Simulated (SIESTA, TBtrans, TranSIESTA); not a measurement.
# CN in line between two Fe chains (relaxed at zero bias, lead layers held): electron transport, part 4 of 6

Wanted: T(E) and the current-voltage curve of CN in line between two Fe chains (relaxed at zero bias, lead layers held). The current runs along the third cell vector; the first and last atoms are layers of the leads.

SIESTA 5.4.2, TranSIESTA 5.4.2 and TBtrans 5.4.2; PBE, numerical atomic orbitals (DZP), PseudoDojo norm-conserving files converted to PSML; Green functions with half-infinite leads (the session's first sound run).

So far, conductance (G₀): step 5 (transmission at zero bias) 0.420.

## (6) Self-consistent junction under bias, case first run, bias 0.2 V

This step: PBE, numerical atomic orbitals (DZP), PseudoDojo norm-conserving files converted to PSML; open system by non-equilibrium Green functions (TranSIESTA 5.4.2).

The lower lead's level is set to +0.1 eV and the upper one's to -0.1 eV. The run starts from the density of the voltage before, since a large jump in bias often fails to converge.

Contents of DEV.fdf:

```
SystemLabel DEV
NumberOfAtoms 14
NumberOfSpecies 3
%block ChemicalSpeciesLabel
  1 26 Fe
  2 6 C
  3 7 N
%endblock ChemicalSpeciesLabel
LatticeConstant 1.0 Ang
%block LatticeVectors
  9.000000 0.000000 0.000000
  0.000000 9.000000 0.000000
  0.000000 0.000000 29.426300
%endblock LatticeVectors
AtomicCoordinatesFormat Ang
%block AtomicCoordinatesAndAtomicSpecies
  4.500000 4.500000 1.130000 1
  4.500000 4.500000 3.390000 1
  4.500000 4.500000 5.650000 1
  4.500000 4.500000 7.910000 1
  4.500000 4.500000 10.042651 1
  4.500000 4.500000 12.263586 1
  4.500000 4.500000 14.118292 2
  4.500000 4.500000 15.326891 3
  4.500000 4.500000 17.177407 1
  4.500000 4.500000 19.325870 1
  4.500000 4.500000 21.516300 1
  4.500000 4.500000 23.776300 1
  4.500000 4.500000 26.036300 1
  4.500000 4.500000 28.296300 1
%endblock AtomicCoordinatesAndAtomicSpecies
%block DM.InitSpin
  1 3.00
  2 3.00
  3 3.00
  4 3.00
  5 3.00
  6 3.00
  9 3.00
  10 3.00
  11 3.00
  12 3.00
  13 3.00
  14 3.00
%endblock DM.InitSpin
XC.Functional GGA
XC.Authors PBE
PAO.BasisSize DZP
PAO.EnergyShift 0.01 Ry
PAO.SplitNorm 0.15
Mesh.Cutoff 300 Ry
ElectronicTemperature 300 K
Spin polarized
MaxSCFIterations 120
SCF.MustConverge true
SCF.DM.Tolerance 0.002
SCF.H.Tolerance 0.03 eV
TS.SCF.DM.Tolerance 0.0001
TS.SCF.H.Tolerance 3.675e-04 Ry
SCF.Mixer.Method Pulay
SCF.Mixer.Weight 0.05
SCF.Mixer.History 4
WriteMullikenPop 1
%block kgrid.MonkhorstPack
  1 0 0 0.0
  0 1 0 0.0
  0 0 6 0.0
%endblock kgrid.MonkhorstPack
%block TS.Elecs
  Left
  Right
%endblock TS.Elecs
%block TS.Elec.Left
  HS ELEC.TSHS
  DM-init bulk
  chemical-potential Left
  semi-inf-direction -A3
  electrode-position 1
  bulk true
  Eta 0.0001 eV
  Out-of-core true
  tbt.Out-of-core false
%endblock TS.Elec.Left
%block TS.Elec.Right
  HS ELEC.TSHS
  DM-init bulk
  chemical-potential Right
  semi-inf-direction +A3
  electrode-position end -1
  bulk true
  Eta 0.0001 eV
  Out-of-core true
  tbt.Out-of-core false
%endblock TS.Elec.Right
%block TS.ChemPots
  Left
  Right
%endblock TS.ChemPots
%block TS.ChemPot.Left
  mu V/2
  contour.eq
    begin
      C-Left
      T-Left
    end
%endblock TS.ChemPot.Left
%block TS.Contour.C-Left
  part circle
  from -110.0 eV + V/2 to -10 kT + V/2
  points 40
  method g-legendre
%endblock TS.Contour.C-Left
%block TS.Contour.T-Left
  part tail
  from prev to inf
  points 10
  method g-fermi
%endblock TS.Contour.T-Left
%block TS.ChemPot.Right
  mu -V/2
  contour.eq
    begin
      C-Right
      T-Right
    end
%endblock TS.ChemPot.Right
%block TS.Contour.C-Right
  part circle
  from -110.0 eV - V/2 to -10 kT - V/2
  points 40
  method g-legendre
%endblock TS.Contour.C-Right
%block TS.Contour.T-Right
  part tail
  from prev to inf
  points 10
  method g-fermi
%endblock TS.Contour.T-Right
TS.Elecs.Neglect.Principal true
TS.Contours.Eq.Pole 2.5 eV
%block TS.Contours.nEq
  neq
%endblock TS.Contours.nEq
%block TS.Contour.nEq.neq
  part line
  from -|V|/2 - 5 kT to |V|/2 + 5 kT
  delta 0.02 eV
  method mid-rule
%endblock TS.Contour.nEq.neq
SaveElectrostaticPotential true
DM.UseSaveDM true
SolutionMethod transiesta
TS.Voltage 0.2 eV
TS.SCF.dQ.Converge false
TS.Contours.nEq.Eta 0.005 eV
```

Launch:

```
> OMP_NUM_THREADS=1 mpirun -n 4 siesta DEV.fdf > main.scf0.2.out
```

Log:

```text
[set-up: chosen lines alone; mixer, timer, moment and ruler lines and repeats of a warning are left out throughout]
                           *  WELCOME TO SIESTA  *
reinit: Reading from file DEV.fdf
reinit: System Label: DEV
Semicore shell(s) with  8 electrons included in the valence for Fe
# WARNING: This information might be incomplete!
siesta: System type = chain
initatomlists: Number of atoms, orbitals, and projectors:     14   254   232
redata: Spin configuration                          = collinear
redata: Mesh Cutoff                                 =   300.0000 Ry
redata: Max. number of SCF Iter                     =      120
Total number of electrons:   201.000000
siesta: k-grid: Number of k-points = 4
ts: Voltage                                         =    0.2000 Volts
ts: Electronic temperature                          =  300.000000 K
ts: Solution method                                 =    BTD
ts:           >> Electrodes <<
ts: >> Left
ts:   Semi-infinite direction for electrode         = negative wrt. E3
ts:   Chemical shift                                =    0.100000 eV
ts:   Electronic temperature                        =  300.000000 K
ts:   Bulk H, S in electrode region                 =    T
ts: >> Right
ts:   Semi-infinite direction for electrode         = positive wrt. E3
ts:   Chemical shift                                =   -0.100000 eV
ts:   Electronic temperature                        =  300.000000 K
ts:   Bulk H, S in electrode region                 =    T
ts:            >> Residual contour <<
ts:    Number of poles                              =   16
ts:    Number of poles                              =   16
ts:          >> Equilibrium contour <<
ts:         >> non-Equilibrium contour <<
 Left principal cell is perfect!
 Right principal cell is perfect!
Attempting to read DM, EDM from TSDE file... Succeeded...
                     *  WELCOME TO TRANSIESTA  *
InitMesh: MESH = 96 x 96 x 320 = 2949120
InitMesh: Mesh cutoff (required, used) =   300.000   314.456 Ry
[...]
transiesta: Charge distribution, target =    201.00000
Total charge                  [Q]  :    120.75526     80.31816    201.07343
Device                        [D]  :     43.06446     29.51947
Left                          [E1] :    38.53467     24.85134
Left                 / device [C1] :     0.16496      0.37611
Right                         [E2] :    38.53467     24.85134
Right                / device [C2] :     0.21160      0.35081
Other                         [O]  :      0.24490      0.36909
Excess charge                [dQ]  :  7.34269E-02
ts-q:         D        E1        C1        E2        C2         dQ    Qup-Qdn
ts-q:    72.588    63.386     0.557    63.386     0.544  0.748E-01  0.404E+02
[...]
iscf     Eharris(eV)        E_KS(eV)     FreeEng(eV)     dDmax    Ef(eV) dHmax(eV)
ts-scf:    1   -52403.811571   -52404.091810   -52404.091810  0.037789 -3.006565  1.714324
ts-q:    72.587    63.386     0.544    63.386     0.559  0.757E-01  0.404E+02
ts-scf:    2   -52404.221832   -52404.239180   -52404.239180  0.023069 -3.006565  0.404182
ts-q:    72.585    63.386     0.545    63.386     0.557  0.734E-01  0.404E+02
ts-scf:    3   -52404.228411   -52404.236229   -52404.236229  0.004442 -3.006565  0.082733
ts-q:    72.587    63.386     0.544    63.386     0.559  0.765E-01  0.404E+02
ts-scf:    4   -52404.268691   -52404.252531   -52404.252531  0.001057 -3.006565  0.076042
[... cut ...]
[...]
ts-q:    72.585    63.386     0.542    63.386     0.561  0.742E-01  0.404E+02
ts-scf:    6   -52404.245797   -52404.243651   -52404.243651  0.000596 -3.006565  0.015338
ts-q:    72.584    63.386     0.542    63.386     0.561  0.737E-01  0.404E+02
ts-scf:    7   -52404.239099   -52404.241349   -52404.241349  0.000267 -3.006565  0.010300
ts-q:    72.584    63.386     0.542    63.386     0.561  0.738E-01  0.404E+02
ts-scf:    8   -52404.241405   -52404.241379   -52404.241379  0.000124 -3.006565  0.010012
ts-q:    72.585    63.386     0.542    63.386     0.561  0.738E-01  0.404E+02
ts-scf:    9   -52404.241190   -52404.241284   -52404.241284  0.000161 -3.006565  0.009989
ts-q:    72.585    63.386     0.542    63.386     0.562  0.738E-01  0.404E+02
ts-scf:   10   -52404.239365   -52404.240325   -52404.240325  0.000590 -3.006565  0.007481
ts-q:    72.585    63.386     0.542    63.386     0.562  0.739E-01  0.404E+02
ts-scf:   11   -52404.239957   -52404.240141   -52404.240141  0.000300 -3.006565  0.006118
ts-q:    72.585    63.386     0.542    63.386     0.562  0.738E-01  0.404E+02
ts-scf:   12   -52404.238235   -52404.239186   -52404.239186  0.000135 -3.006565  0.004660
ts-q:    72.585    63.386     0.542    63.386     0.562  0.739E-01  0.404E+02
ts-scf:   13   -52404.237971   -52404.238578   -52404.238578  0.000282 -3.006565  0.004067
ts-q:    72.585    63.386     0.542    63.386     0.562  0.738E-01  0.404E+02
ts-scf:   14   -52404.237128   -52404.237851   -52404.237851  0.000285 -3.006565  0.003012
ts-q:    72.585    63.386     0.542    63.386     0.562  0.738E-01  0.404E+02
ts-scf:   15   -52404.238174   -52404.238013   -52404.238013  0.000079 -3.006565  0.002882
SCF Convergence by DM+H criterion
max |DM_out - DM_in|         :     0.0000793531
max |H_out - H_in|      (eV) :     0.0028820065
     Q(TS) - Q(dev)          :     0.0738300117
SCF cycle converged after 15 iterations
[...]
siesta: E_KS(eV) =           -41312.6493
[...]
Max    4.318642    constrained
[...]
Max    4.318642    constrained
[...]
transiesta: Charge distribution, target =    201.00000
Total charge                  [Q]  :    120.75394     80.31989    201.07383
Device                        [D]  :     43.06300     29.52157
Left                          [E1] :    38.53467     24.85134
Left                 / device [C1] :     0.16662      0.37495
Right                         [E2] :    38.53467     24.85134
Right                / device [C2] :     0.21009      0.35161
Other                         [O]  :      0.24490      0.36909
Excess charge                [dQ]  :  7.38300E-02
[...]
siesta: Final energy (eV):
siesta:  Band Struct. =   -6842.821637
siesta:       Kinetic =   19261.824675
siesta:       Hartree =   34434.210956
siesta:         Edftu =       0.000000
siesta:       Eso     =       0.000000
siesta:    Ext. field =       0.000000
siesta:         Exch. =   -5634.612785
siesta:         Corr. =    -306.593497
siesta:     Bulk bias =       0.000000
siesta:   Exch.-corr. =   -5941.206281
siesta:  Ion-electron =  -89001.225048
siesta:       Ion-ion =     -66.253553
siesta:       Ekinion =       0.000000
siesta: D3 dispersion =       0.000000
siesta:         Total =  -41312.649251
ts:         E-dN  =       0.277925
ts:     Band Stru =   -2366.365107
ts:       Kinetic =    6613.858195
ts:      Ion-elec =  -87444.847330
ts:         Total =  -52404.238013
siesta:         Fermi =      -3.006565
siesta: Atomic forces (eV/Ang):
siesta:      1    0.000000   -0.000000   -0.081828
siesta:      2   -0.000000    0.000000   -0.044733
siesta:      3    0.000000   -0.000000    0.860813
siesta:      4   -0.000000    0.000000    2.727862
siesta:      5    0.000000   -0.000000   -4.318642
siesta:      6   -0.000000    0.000000    0.106348
siesta:      7   -0.000000   -0.000000   -0.158767
siesta:      8    0.000000   -0.000000    0.129914
siesta:      9    0.000000   -0.000000   -0.117254
siesta:     10    0.000000    0.000000    3.051651
siesta:     11    0.000000   -0.000000   -1.436206
siesta:     12   -0.000000    0.000000   -0.703694
siesta:     13   -0.000000   -0.000000    0.024900
siesta:     14   -0.000000   -0.000000   -0.088664
siesta: ----------------------------------------
siesta:    Tot    0.000000   -0.000000   -0.048300
[...]
WARNING: BASIS_ENTHALPY and BASIS_HARRIS_ENTHALPY files are deprecated. They will be removed in future releases.
[...]
Mulliken Atomic Populations:
Atom #   charge [q] valence [e]      Sz [e]  Species
     1     0.000000   16.000000    3.389785  Fe
     2     0.000000   16.000000    3.389785  Fe
     3    -0.013152   16.013152    3.391774  Fe
     4     0.049366   15.950634    3.345725  Fe
     5    -0.009336   16.009336    3.427655  Fe
     6     0.036668   15.963332    3.281467  Fe
     7    -0.439439    4.439439   -0.083811  C
     8     0.097897    4.902103   -0.029643  N
     9     0.190658   15.809342    3.349720  Fe
    10    -0.012638   16.012638    3.421112  Fe
    11     0.035588   15.964412    3.379626  Fe
    12    -0.009441   16.009441    3.391275  Fe
    13     0.000000   16.000000    3.389785  Fe
    14    -0.000000   16.000000    3.389785  Fe
-------------------------------------------
 Total    -0.073830               40.434040
[...]
dhscf: Vacuum level (max, mean) =    0.347542    0.057866 eV
[...]
Job completed
Job completed
```

Run time: 19 s. Hardware: 4 MPI ranks of Intel Xeon Platinum 8488C (Sapphire Rapids), shared host; peak memory 1.2 GiB.

Electrostatic, mean over the points within 1.5 Å of the atoms' projections. Table of potential energy less that at 0 V, bias 0.2 V by z:

z (Å), potential energy less that at 0 V, bias 0.2 V (eV) and a bar from the least value:
```
        0      0.100 ##############################
        1      0.098 ##############################
        2      0.096 #############################
        3      0.094 #############################
        4      0.093 #############################
        5      0.092 #############################
        6      0.092 #############################
        7      0.096 #############################
        8      0.099 ##############################
        9      0.087 ############################
       10      0.072 ##########################
       11      0.075 ##########################
       12      0.080 ###########################
       13      0.071 ##########################
       14      0.029 ###################
       15      0.014 #################
       16     -0.020 ############
       17     -0.085 ##
       18     -0.084 ##
       19     -0.069 #####
       20     -0.083 ###
       21     -0.101 
       22     -0.099 
       23     -0.094 #
       24     -0.092 #
       25     -0.093 #
       26     -0.094 #
       27     -0.096 #
       28     -0.098 
       29     -0.100
```

Mulliken moment by atom:

```csv
atom,Mulliken moment (μB)
Fe1,3.39
Fe2,3.39
Fe3,3.39
Fe4,3.35
Fe5,3.43
Fe6,3.28
C7,-0.08
N8,-0.03
Fe9,3.35
Fe10,3.42
Fe11,3.38
Fe12,3.39
Fe13,3.39
Fe14,3.39
```

The open region is not held to a fixed charge; it ends 0.074 electron over neutrality, which can shift levels.

## (7) Transmission and current under bias, case first run, bias 0.2 V

This step: PBE, numerical atomic orbitals (DZP), PseudoDojo norm-conserving files converted to PSML; open system by non-equilibrium Green functions (TBtrans 5.4.2).

The transmission is formed anew from the Hamiltonian under bias, and the current is its integral weighted by the difference of the leads' Fermi functions.

Contents of TBT.fdf:

```
TS.Voltage 0.2 eV
%block TBT.k
  1 0 0 0.0
  0 1 0 0.0
  0 0 1 0.0
%endblock TBT.k
%block TBT.Contour.line
  from -2.0125 eV to 2.0125 eV
  delta 0.025 eV
  method mid-rule
%endblock TBT.Contour.line
TBT.T.Bulk true
TBT.DOS.Gf true
TBT.T.Eig 3
TBT.Elecs.Eta 0.0001 eV
TBT.DOS.A true
TBT.Current.Orb true
%include DEV.fdf
```

Launch:

```
> OMP_NUM_THREADS=1 mpirun -n 4 tbtrans TBT.fdf > main.tbt0.2.out
```

Log:

```text
[set-up: chosen lines alone; mixer, timer, moment and ruler lines and repeats of a warning are left out throughout]
                           *  WELCOME TO TBtrans  *
reinit: Reading from file TBT.fdf
reinit: System Label: DEV
tbt: Number of transport k-points = 1
tbt: Electronic temperature (reference)             =  300.0000 K
tbt: Voltage                                        =    0.2000 Volts
tbt:           >> Electrodes <<
tbt: >> Left
tbt:   Chemical shift                               =    0.100000 eV
tbt:   Electronic temperature                       =  300.000000 K
tbt:   Electrode self-energy imaginary Eta          =  0.1000E-03 eV
tbt: >> Right
tbt:   Chemical shift                               =   -0.100000 eV
tbt:   Electronic temperature                       =  300.000000 K
tbt:   Electrode self-energy imaginary Eta          =  0.1000E-03 eV
ts:              >> TBtrans contour <<
 Left principal cell is perfect!
 Right principal cell is perfect!
Region (6): [A]-device
  [ 5 -- 10 ]
  [ 1 -- 4 ]
  [ 5 -- 7 ]
  [ 11 -- 14 ]
  [ 9 -- 10 ]
Region (2): [TRI] device region
tbt: [memory] sum of electrode and sparse: 1.046 MB
tbt: Estimated file size of DEV.TBT_UP.nc: 4.835 MB
[...]
Currents (ensure entire Fermi function window):
Left -> Right, V [V] / I [A]: 0.200000     V / 0.187812E-06 A
Left -> Right, V [V] / P [W]: 0.200000     V / -.189246E-07 W
[...]
tbt: Estimated file size of DEV.TBT_DN.nc: 4.835 MB
[...]
Currents (ensure entire Fermi function window):
Left -> Right, V [V] / I [A]: 0.200000     V / 0.643334E-05 A
Left -> Right, V [V] / P [W]: 0.200000     V / -.660436E-06 W
```

The job ended after 4 s (4 MPI ranks; peak memory 0.2 GiB).

This step gave:

- transmission of spin up: 0.02420
- transmission of spin down: 0.8238
- current: 6.62e-6 A, both spins

Each spin; bias 0.2 V. Table of transmission by energy, zero at the mean Fermi level:

```csv
energy (eV),up,down
-2.000,1.28,0.0286
-1.900,1.20,0.0280
-1.800,1.15,0.0270
-1.700,1.16,0.0256
-1.600,1.24,0.0239
-1.500,1.41,0.0220
-1.450,1.79,0.0210
-1.400,0.110,0.0199
-1.300,0.00277,0.0177
-1.250,0.184,0.0180
-1.200,0.0994,0.0266
-1.100,0.0609,0.0179
-1.000,0.0473,1.23
-0.900,0.0400,1.45
-0.800,0.0353,1.53
-0.725,0.0329,1.55
-0.700,0.0322,1.53
-0.600,0.0299,1.44
-0.500,0.0282,1.31
-0.400,0.0269,1.18
-0.300,0.0259,1.05
-0.200,0.0252,0.952
-0.100,0.0246,0.875
0.000,0.0242,0.824
0.100,0.0239,0.796
0.200,0.0238,0.790
0.300,0.0237,0.805
0.400,0.0238,0.840
0.500,0.0239,0.897
0.600,0.0240,0.974
0.700,0.0243,1.07
0.800,0.0246,1.18
0.900,0.0249,1.31
1.000,0.0254,1.43
1.100,0.504,1.54
1.200,1.09,1.63
1.300,1.44,1.66
1.400,1.64,1.49
1.500,1.74,0.0399
1.600,1.79,1.46
1.700,1.82,0.0382
1.800,1.82,1.47
1.900,1.82,1.60
2.000,1.82,1.58
```

The current is 6.62 μA for both spins, so I/V is 0.427 G0. TBtrans prints each spin apart. By hand: Landauer's sum over the window from -0.1 to 0.1 eV: T (mean of the spins) at five even points is 0.450, 0.435, 0.424, 0.416, 0.410, Simpson's rule gives a mean of 0.426, and I ≈ 77.48 µS × 0.426 × 0.2 V = 6.60 μA, with sharp Fermi edges.

## (8) Self-consistent junction under bias, case first run, bias 0.4 V

This step: PBE, numerical atomic orbitals (DZP), PseudoDojo norm-conserving files converted to PSML; open system by non-equilibrium Green functions (TranSIESTA 5.4.2).

The bias moves on to 0.4 V from the last converged density.

DEV.fdf: that of step 6 with these lines changed.

```diff
@@ -152,3 +152,3 @@
 SolutionMethod transiesta
-TS.Voltage 0.2 eV
+TS.Voltage 0.4 eV
 TS.SCF.dQ.Converge false
```

Launch:

```
> OMP_NUM_THREADS=1 mpirun -n 4 siesta DEV.fdf > main.scf0.4.out
```

Log:

```text
[...]
initatomlists: Number of atoms, orbitals, and projectors:     14   254   232
siesta: k-grid: Number of k-points = 4
ts: Voltage                                         =    0.4000 Volts
Attempting to read DM, EDM from TSDE file... Succeeded...
InitMesh: MESH = 96 x 96 x 320 = 2949120
[...]
iscf     Eharris(eV)        E_KS(eV)     FreeEng(eV)     dDmax    Ef(eV) dHmax(eV)
[...]
ts-scf:   18   -52404.230332   -52404.230220   -52404.230220  0.000160 -3.006565  0.000884
ts-q:    72.585    63.386     0.542    63.386     0.561  0.741E-01  0.404E+02
[...]
ts-q:    72.585    63.386     0.542    63.386     0.562  0.741E-01  0.404E+02
ts-scf:   21   -52404.229742   -52404.229848   -52404.229848  0.000052 -3.006565  0.000284
[...]
SCF Convergence by DM+H criterion
max |DM_out - DM_in|         :     0.0000524164
max |H_out - H_in|      (eV) :     0.0002836107
     Q(TS) - Q(dev)          :     0.0740653529
SCF cycle converged after 21 iterations
Total charge                  [Q]  :    120.75344     80.32063    201.07407
Excess charge                [dQ]  :  7.40654E-02
siesta:         Total =  -41312.641085
siesta:         Fermi =      -3.006565
dhscf: Vacuum level (max, mean) =    0.355638    0.060635 eV
Job completed
```

Elapsed: 27 s, on 4 MPI ranks; peak memory 1.2 GiB.

Electrostatic, mean over the points within 1.5 Å of the atoms' projections. Table of potential energy less that at 0 V, bias 0.4 V by z:

```csv
z (Å),"potential energy less that at 0 V, bias 0.4 V (eV)"
0,0.200
1,0.196
2,0.192
3,0.189
4,0.186
5,0.184
6,0.185
7,0.193
8,0.197
9,0.172
10,0.142
11,0.147
12,0.160
13,0.145
14,0.0618
15,0.0293
16,-0.0350
17,-0.165
18,-0.171
19,-0.135
20,-0.162
21,-0.201
22,-0.199
23,-0.188
24,-0.185
25,-0.186
26,-0.188
27,-0.192
28,-0.196
29,-0.200
```

The open region is not held to a fixed charge; it ends 0.074 electron over neutrality, which can shift levels.

[end of part 4 of 6]

[Logs are printed without paths, hosts, clocks, repeated set-up lines and the standing remarks that a program may print on its own settings, such as how far it seeks lower states.]

[Hosts, paths, dates, database ids (printed as entryN), source tags and the programs' standing remarks are cut or masked in the printed files.]

[The hand estimate by Mott's formula is printed only where it lies within 25 % of the full integral.]
